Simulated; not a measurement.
# linear Li chain: one bond drawn out, part 2 of 5

Wanted: the passage from contact to tunnelling in a linear Li chain.

DFT PBE, plane waves, PAW; relaxation of a chain's period (the session's first sound run).

So far. Step 2 (The relaxed wire): The cell's length comes to 3.011 Å with no moment. That is +26 % against the start, more than a small adjustment.

### 3. Bands of the perfect wire

This step: DFT PBE, plane waves, PAW; channels and complex bands of a perfect chain.

At the relaxed period the Bloch states of the perfect chain are found at each energy: those that move forward count the open channels, and those that decay describe how a disturbance dies away inside the wire itself. An energy step of 0.035 eV is under the 0.039 eV that the program asks for its thermal average at 300 K.

input.yaml reads:

```yaml
crystal:
  lattice:
    - [7.5, 0.0, 0.0]
    - [0.0, 7.5, 0.0]
    - [0.0, 0.0, 3.0114145674]
  atoms:
    - { symbol: Li, position: [0.5, 0.5, 0.0] }
kpoints:
  mp_grid: { grid: [1, 1, 27] }
scf:
  occupations: { method: fermi_dirac, width: 0.05 }
hamiltonian:
  xc: pbe
output:
  transmission:
    e_range: [-2, 2]
    de: 0.035
    kmesh: [1, 1]
    reduced_basis: true
    leads: [[0, 0]]
```

Launch:

```sh
$ dft run input.yaml --threads 4 --pin off --max-ram 8192MiB --backend cpu --events-out ev --progress --plain --runs-dir out
```

Numbers of over 12 decimals in the logs are rounded to 6 here.

What it wrote:

```text
[...]
Crystal: 1 atoms, lattice volume = 169.392 Å³
Basis set: ecut = 420 eV, 3323 PW (Γ)
Bands: 6, of which v1, the nominal top of the filled ones, is band 2 counted from 1 (1 counted from 0)
Symmetry: 16 space group operations
[...]
k-points: 14 of 27
[...]
SCF iter   1: F=—  HF=-203.727097 eV  |F-HF|=—  |Δ(HF+E_count)|=         —  Δρ=7.01e-4  dr2=6.10e-3  ethr=1.77e-3  ⟨swp⟩=4.6  Hψ=687  notcnv=0
[...]
SCF iter   6: F=-203.726421 eV  HF=-203.726421 eV  |F-HF|=7.42e-10  |Δ(HF+E_count)|=   2.67e-8  Δρ=3.14e-7  dr2=1.17e-10  ethr=1.53e-10  ⟨swp⟩=1.4  Hψ=262  notcnv=0
SCF 1 converged in 6 iterations: F = -203.726421 eV  dr2 = 1.17e-10
[...]
transmission: 4 of 24 steps passed
transmission: 8 of 24 steps passed
[...]
transmission: 24 of 24 steps passed
SCF converged after 6 iterations
Free energy (F): -203.726421 eV
[...]
Internal energy: -203.720566 eV  (E = F + TS)
E sigma→0 (E₀):  -203.723494 eV
Entropy (-TS):   -0.005855 eV (-5.855 meV/atom)
Fermi energy:    -2.786402 eV
[...]
--- Band table (eV; the first three rows and the last of 14) ---
[...]
--- Transmission ---
  basis      : 497 plane waves across, 4 finite elements along
  points     : 1, standing for a mesh of 1 x 1
  filling    : by the input's occupations and mesh, since the crystals that have channels conduct as metals do. If one of these is a semiconductor, that mesh has misplaced its level
  energies   : 115 from -2.000000 to 1.990000 eV about the Fermi level, 0.035000 eV apart; the leads are filled to 0.000000 eV, and channels, transmission and decay are at -0.005000 eV
  crystal 0  : Li1, at the sites [0, 0], period 3.0114 Å: whole cells are its period
    offset         : up to 0.0000 Å between an atom of the period and one for which it stands
    filled         : 8.0 meV over the level at which it is neutral
    channels       : 1.000000e0 a spin
    conductance    : 1.3774e14 S/m² at 300 K; may be off by some 0.0 % by where its bands' edges are placed, 0.0 % from the distance to neutral
```

Run time: 3.3 s. Hardware: 4 threads of AMD EPYC 9R14 (Zen 4), shared host; peak memory 0.5 GiB.

In the SCF lines HF is the Harris–Foulkes energy and dr2 the Hartree energy of the density residual, in eV; the loop may stop once dr2 is under the threshold and the program's other checks hold. Hψ counts applications of the Hamiltonian.

Numbers from this step:

```
energy at zero smearing                                  : -203.7235 eV
channels at the energy nearest the Fermi level, one spin : 1
conductance of the lead as this run defines it           : 1.0000 G₀
band gap                                                 : 0 eV
```

The open channels of the lead, one spin by energy, zero at the Fermi level:

```
energy (eV)  open channels of the lead, one spin
     -0.810                                    0
     -0.705                                    1
     -0.600                                    1
     -0.495                                    1
     -0.390                                    1
     -0.285                                    1
     -0.215                                    1
     -0.110                                    1
     -0.005                                    1
      0.100                                    1
      0.205                                    1
      0.310                                    1
      0.415                                    1
      0.485                                    1
      0.590                                    1
      0.695                                    1
      0.800                                    1
      0.905                                    1
      1.010                                    1
      1.115                                    1
      1.185                                    1
      1.290                                    1
      1.395                                    0
      1.500                                    0
      1.605                                    0
      1.710                                    0
      1.815                                    2
      1.885                                    2
```

The slowest values at each energy, most degenerate partners merged, listed up to 1.5 1/Å. Table of Im kz of the slowest decaying states by energy, zero at the Fermi level:

```
energy (eV)  decay 1 (Å⁻¹)  decay 2 (Å⁻¹)  decay 3 (Å⁻¹)  decay 4 (Å⁻¹)
     -2.000          0.641           1.00           1.24           1.25
     -1.790          0.585          0.973           1.21           1.23
     -1.615          0.534          0.949           1.19           1.20
     -1.405          0.464          0.919           1.17           1.18
     -1.195          0.381          0.888           1.15           1.15
     -0.985          0.273          0.856           1.12           1.13
     -0.810          0.120          0.829           1.10           1.10
     -0.600          0.794           1.07           1.08           1.29
     -0.390          0.759           1.04           1.05           1.27
     -0.215          0.727           1.02           1.03           1.26
     -0.005          0.688          0.989           1.00           1.23
      0.205          0.646          0.957          0.974           1.21
      0.415          0.601          0.924          0.945           1.19
      0.590          0.561          0.895          0.920           1.17
      0.800          0.509          0.859          0.890           1.14
      1.010          0.451          0.822          0.858           1.12
      1.185          0.396          0.789          0.831           1.10
      1.395         0.0363          0.317          0.748          0.797
      1.605          0.132          0.211          0.704          0.762
      1.815          0.172          0.657          0.725           1.02
```

By hand: the program gives 1.3774 × 10^14 S/m² over the cell's cross-section of 56.25 Å² = 5.625 × 10^-19 m², so one cell conducts 7.748 × 10^-5 S. Divided by G0 = 2e²/h = 7.748 × 10^-5 S this is 1.000 G0, a resistance of 12.9 kΩ.

At the computed energy nearest the Fermi level there are 1 channel a spin, and the thermal average gives 1.000 G₀.

### 4. The open system, stretch of the bond -0.2 Å, k-mesh 1×1×4

This step: DFT PBE, plane waves, PAW; transmission of a junction in a chain.

System of this step: linear Li chain. The cell holds 13 atoms: 13 Li. Its edges and angles: a = 7.500 Å, b = 7.500 Å, c = 38.948 Å, α = 90.0°, β = 90.0°, γ = 90.0°. Vacuum lies along a and b. The structure's axis is c.

The cell is now read as a scatterer between two semi-infinite leads, named by two sites one period apart. The scattering states in its self-consistent potential are matched to the leads' states at each energy. One point across is taken, as for a wire in vacuum.

input.yaml reads:

```yaml
crystal:
  lattice:
    - [7.5, 0.0, 0.0]
    - [0.0, 7.5, 0.0]
    - [0.0, 0.0, 38.9483893765]
  atoms:
    - { symbol: Li, position: [0.5, 0.5, 0.0] }
    - { symbol: Li, position: [0.5, 0.5, 0.077318077] }
    - { symbol: Li, position: [0.5, 0.5, 0.154636154] }
    - { symbol: Li, position: [0.5, 0.5, 0.231954231] }
    - { symbol: Li, position: [0.5, 0.5, 0.309272308] }
    - { symbol: Li, position: [0.5, 0.5, 0.386590385] }
    - { symbol: Li, position: [0.5, 0.5, 0.458773461] }
    - { symbol: Li, position: [0.5, 0.5, 0.536091538] }
    - { symbol: Li, position: [0.5, 0.5, 0.613409615] }
    - { symbol: Li, position: [0.5, 0.5, 0.690727692] }
    - { symbol: Li, position: [0.5, 0.5, 0.768045769] }
    - { symbol: Li, position: [0.5, 0.5, 0.845363846] }
    - { symbol: Li, position: [0.5, 0.5, 0.922681923] }
kpoints:
  mp_grid: { grid: [1, 1, 4] }
scf:
  occupations: { method: fermi_dirac, width: 0.05 }
hamiltonian:
  xc: pbe
output:
  transmission:
    e_range: [-2, 2]
    de: 0.035
    kmesh: [1, 1]
    reduced_basis: true
    leads: [[12, 0]]
  dos: { projected: true, e_range: [-4, 3] }
  write_potential: true
  write_density: true
  volumetric_format: npy
```

What it wrote:

```text
[...]
Crystal: 13 atoms, lattice volume = 2190.847 Å³
Basis set: ecut = 420 eV, 42851 PW (Γ)
Bands: 33, of which v1, the nominal top of the filled ones, is band 20 counted from 1 (19 counted from 0)
Symmetry: 16 space group operations
[...]
k-points: 3 of 4
[...]
SCF iter   1: F=—  HF=-2648.434438 eV  |F-HF|=—  |Δ(HF+E_count)|=         —  Δρ=7.09e-4  dr2=8.08e-2  ethr=1.77e-3  ⟨swp⟩=14.0  Hψ=539  notcnv=0
[...]
SCF iter   7: F=-2648.426174 eV  HF=-2648.426174 eV  |F-HF|=1.80e-8  |Δ(HF+E_count)|=   8.41e-7  Δρ=4.39e-7  dr2=1.38e-8  ethr=2.56e-10  ⟨swp⟩=53.3  Hψ=844  notcnv=0
SCF 1 converged in 7 iterations: F = -2648.426174 eV  dr2 = 1.38e-8
[...]
transmission: 49 of 294 steps passed
transmission: 98 of 294 steps passed
[...]
transmission: 294 of 294 steps passed
WARN: The input density's exchange-correlation potential varies sharply where the density is thin. Do not read a vacuum level from v_tot or v_xc, or from such a field of the output density. On a cell that repeats whose density bears no net charge and no dipole along the vacuum's axis use v_es (v_loc + v_h of the components); under efield.dipole_correction with no amplitude use v_es + v_field, which holds any external [...]
SCF converged after 7 iterations
Free energy (F): -2648.426174 eV
[...]
Internal energy: -2648.352462 eV  (E = F + TS)
E sigma→0 (E₀):  -2648.389318 eV
Entropy (-TS):   -0.073712 eV (-5.670 meV/atom)
Fermi energy:    -2.791224 eV
[...]
--- Band table (eV) ---
  k-point 0: bands = [... 16 lower, -3.2674, -3.2562, -2.9067, -2.8983, -2.4334, -2.4238, -1.8984, -1.8954, ... 9 higher]
  k-point 1: bands = [... 16 lower, -3.3307, -3.1842, -3.0042, -2.7934, -2.5557, -2.2975, -2.0294, -1.7696, ... 9 higher]
  k-point 2: bands = [... 16 lower, -3.3850, -3.1035, -3.0931, -2.6820, -2.6732, -2.1674, -2.1601, -1.6534, ... 9 higher]
--- Transmission ---
  basis      : 497 plane waves across, 49 finite elements along
  points     : 1, standing for a mesh of 1 x 1
[...]
crystal 0  : Li1, at the sites [12, 0], period 3.0114 Å, over 39.15 Å; its Hamiltonian steps by up to 0.8 meV
[...]
filled         : 1.3 meV over the level at which it is neutral
    channels       : 1.000000e0 a spin
[...]
junction   : crystal 0 to crystal 0, -1.51 to 34.43 Å
    transmission   : 9.966747e-1 a spin
    error estimate : 2.760447e-4 a spin from the reduction of the transverse basis, at the most 3.860905e-3 at 1.885000 eV
    conductance    : 1.3728e14 S/m² at 300 K (1.3728e14 on every other energy)
    error estimate : 0.0 % from the energy spacing and 0.0 % from band edges of the leads and from resonances (wavevectors taken as independent; lower de), 0.0 % from the reduction of the transverse basis, 0.0 % from the steps of its leads' Hamiltonians or their offsets (lay more layers), 0.0 % from the distance to neutral
    resistance     : 2.4587e-5 Ω µm² beyond half of each lead's own
```

The job ended after 14 s (4 threads; peak memory 2.1 GiB).

This step gave:

| Property | Result |
| --- | --- |
| energy at zero smearing | -2648.3893 eV |
| transmission at the energy nearest the Fermi level, one spin | 0.9967 |
| step of the lead's Hamiltonian | 0.8 meV |
| conductance of the junction | 0.9966 G₀ |

The transmission, one spin by energy, zero at the Fermi level:

energy (eV), transmission, one spin and a bar:
```
   -2.000       0.00 
   -1.790       0.00 
   -1.615       0.00 
   -1.405       0.00 
   -1.195       0.00 
   -0.985       0.00 
   -0.810       0.00 
   -0.600       0.97 ##################
   -0.390       0.99 ##################
   -0.215       0.99 ##################
   -0.005       1.00 ##################
    0.205       1.00 ##################
    0.415       1.00 ##################
    0.590       1.00 ##################
    0.800       1.00 ##################
    1.010       1.00 ##################
    1.045       1.00 ##################
    1.185       1.00 ##################
    1.395       0.00 
    1.605       0.00 
    1.815       1.65 ##############################
```

Table of open channels of the lead, one spin by energy, zero at the Fermi level:

energy (eV), open channels of the lead, one spin and a bar:
```
   -0.810       0.00 
   -0.600       1.00 ###############
   -0.390       1.00 ###############
   -0.215       1.00 ###############
   -0.005       1.00 ###############
    0.205       1.00 ###############
    0.415       1.00 ###############
    0.590       1.00 ###############
    0.800       1.00 ###############
    1.010       1.00 ###############
    1.185       1.00 ###############
    1.395       0.00 
    1.605       0.00 
    1.815       2.00 ##############################
```

Projected DOS an atom over height of the atomic layer and energy from the Fermi level. Layers: Li Li Li Li Li Li Li Li Li Li Li Li Li (hydrogen named only where alone); broadened by a Gaussian of 0.15 eV, since few k-points sample the long cell.

Values in states/eV, 22 rows by 13 columns, each cell a mean:
```
0.12 0.12 0.13 0.13 0.12 0.13 0.13 0.12 0.13 0.13 0.12 0.12 0.12
0.29 0.29 0.30 0.30 0.29 0.31 0.31 0.29 0.30 0.30 0.29 0.29 0.29
0.40 0.39 0.40 0.41 0.39 0.41 0.41 0.39 0.41 0.40 0.39 0.40 0.41
0.47 0.46 0.45 0.48 0.46 0.46 0.46 0.46 0.48 0.45 0.46 0.47 0.46
0.52 0.55 0.51 0.53 0.54 0.50 0.50 0.54 0.53 0.51 0.55 0.52 0.53
0.61 0.60 0.63 0.58 0.65 0.57 0.57 0.65 0.58 0.63 0.60 0.61 0.62
0.73 0.74 0.74 0.70 0.79 0.66 0.66 0.79 0.70 0.74 0.74 0.73 0.74
1.01 1.00 0.97 1.05 0.99 0.88 0.88 0.99 1.05 0.97 1.00 1.01 1.00
1.39 1.38 1.41 1.37 1.27 1.38 1.38 1.27 1.37 1.41 1.38 1.39 1.39
0.70 0.71 0.71 0.69 0.74 0.90 0.90 0.74 0.69 0.71 0.71 0.70 0.70
0.06 0.06 0.06 0.06 0.07 0.09 0.09 0.07 0.06 0.06 0.06 0.06 0.06
0.00 0.00 0.00 0.00 0.00 0.00 0.00 0.00 0.00 0.00 0.00 0.00 0.00
0.00 0.00 0.00 0.00 0.00 0.00 0.00 0.00 0.00 0.00 0.00 0.00 0.00
0.00 0.00 0.00 0.00 0.00 0.00 0.00 0.00 0.00 0.00 0.00 0.00 0.00
0.00 0.00 0.00 0.00 0.00 0.00 0.00 0.00 0.00 0.00 0.00 0.00 0.00
0.00 0.00 0.00 0.00 0.00 0.00 0.00 0.00 0.00 0.00 0.00 0.00 0.00
0.00 0.00 0.00 0.00 0.00 0.00 0.00 0.00 0.00 0.00 0.00 0.00 0.00
0.00 0.00 0.00 0.00 0.00 0.00 0.00 0.00 0.00 0.00 0.00 0.00 0.00
0.00 0.00 0.00 0.00 0.00 0.00 0.00 0.00 0.00 0.00 0.00 0.00 0.00
0.00 0.00 0.00 0.00 0.00 0.00 0.00 0.00 0.00 0.00 0.00 0.00 0.00
0.00 0.00 0.00 0.00 0.00 0.00 0.00 0.00 0.00 0.00 0.00 0.00 0.00
0.00 0.00 0.00 0.00 0.00 0.00 0.00 0.00 0.00 0.00 0.00 0.00 0.00
```
Columns: height of the atomic layer (Å) from 0 to 35.9; rows upwards: energy from the Fermi level (eV) from -3.98 to 1.47.

By hand: the program gives 1.3728 × 10^14 S/m² over the cell's cross-section of 56.25 Å² = 5.625 × 10^-19 m², so one cell conducts 7.722 × 10^-5 S. Divided by G0 = 2e²/h = 7.748 × 10^-5 S this is 0.997 G0, a resistance of 13.0 kΩ.

The conductance is 0.997 G₀, with 1 channel a spin open in the lead. The lead's Hamiltonian steps by 0.8 meV, which the program lets pass, though it counts in the error estimate.

(Continued in part 3 of 5.)

[Logs are printed without paths, hosts, clocks, repeated set-up lines and the standing remarks that a program may print on its own settings, such as how far it seeks lower states.]

[Hosts, paths, dates, database ids (printed as entryN), source tags and the programs' standing remarks are cut or masked in the printed files.]
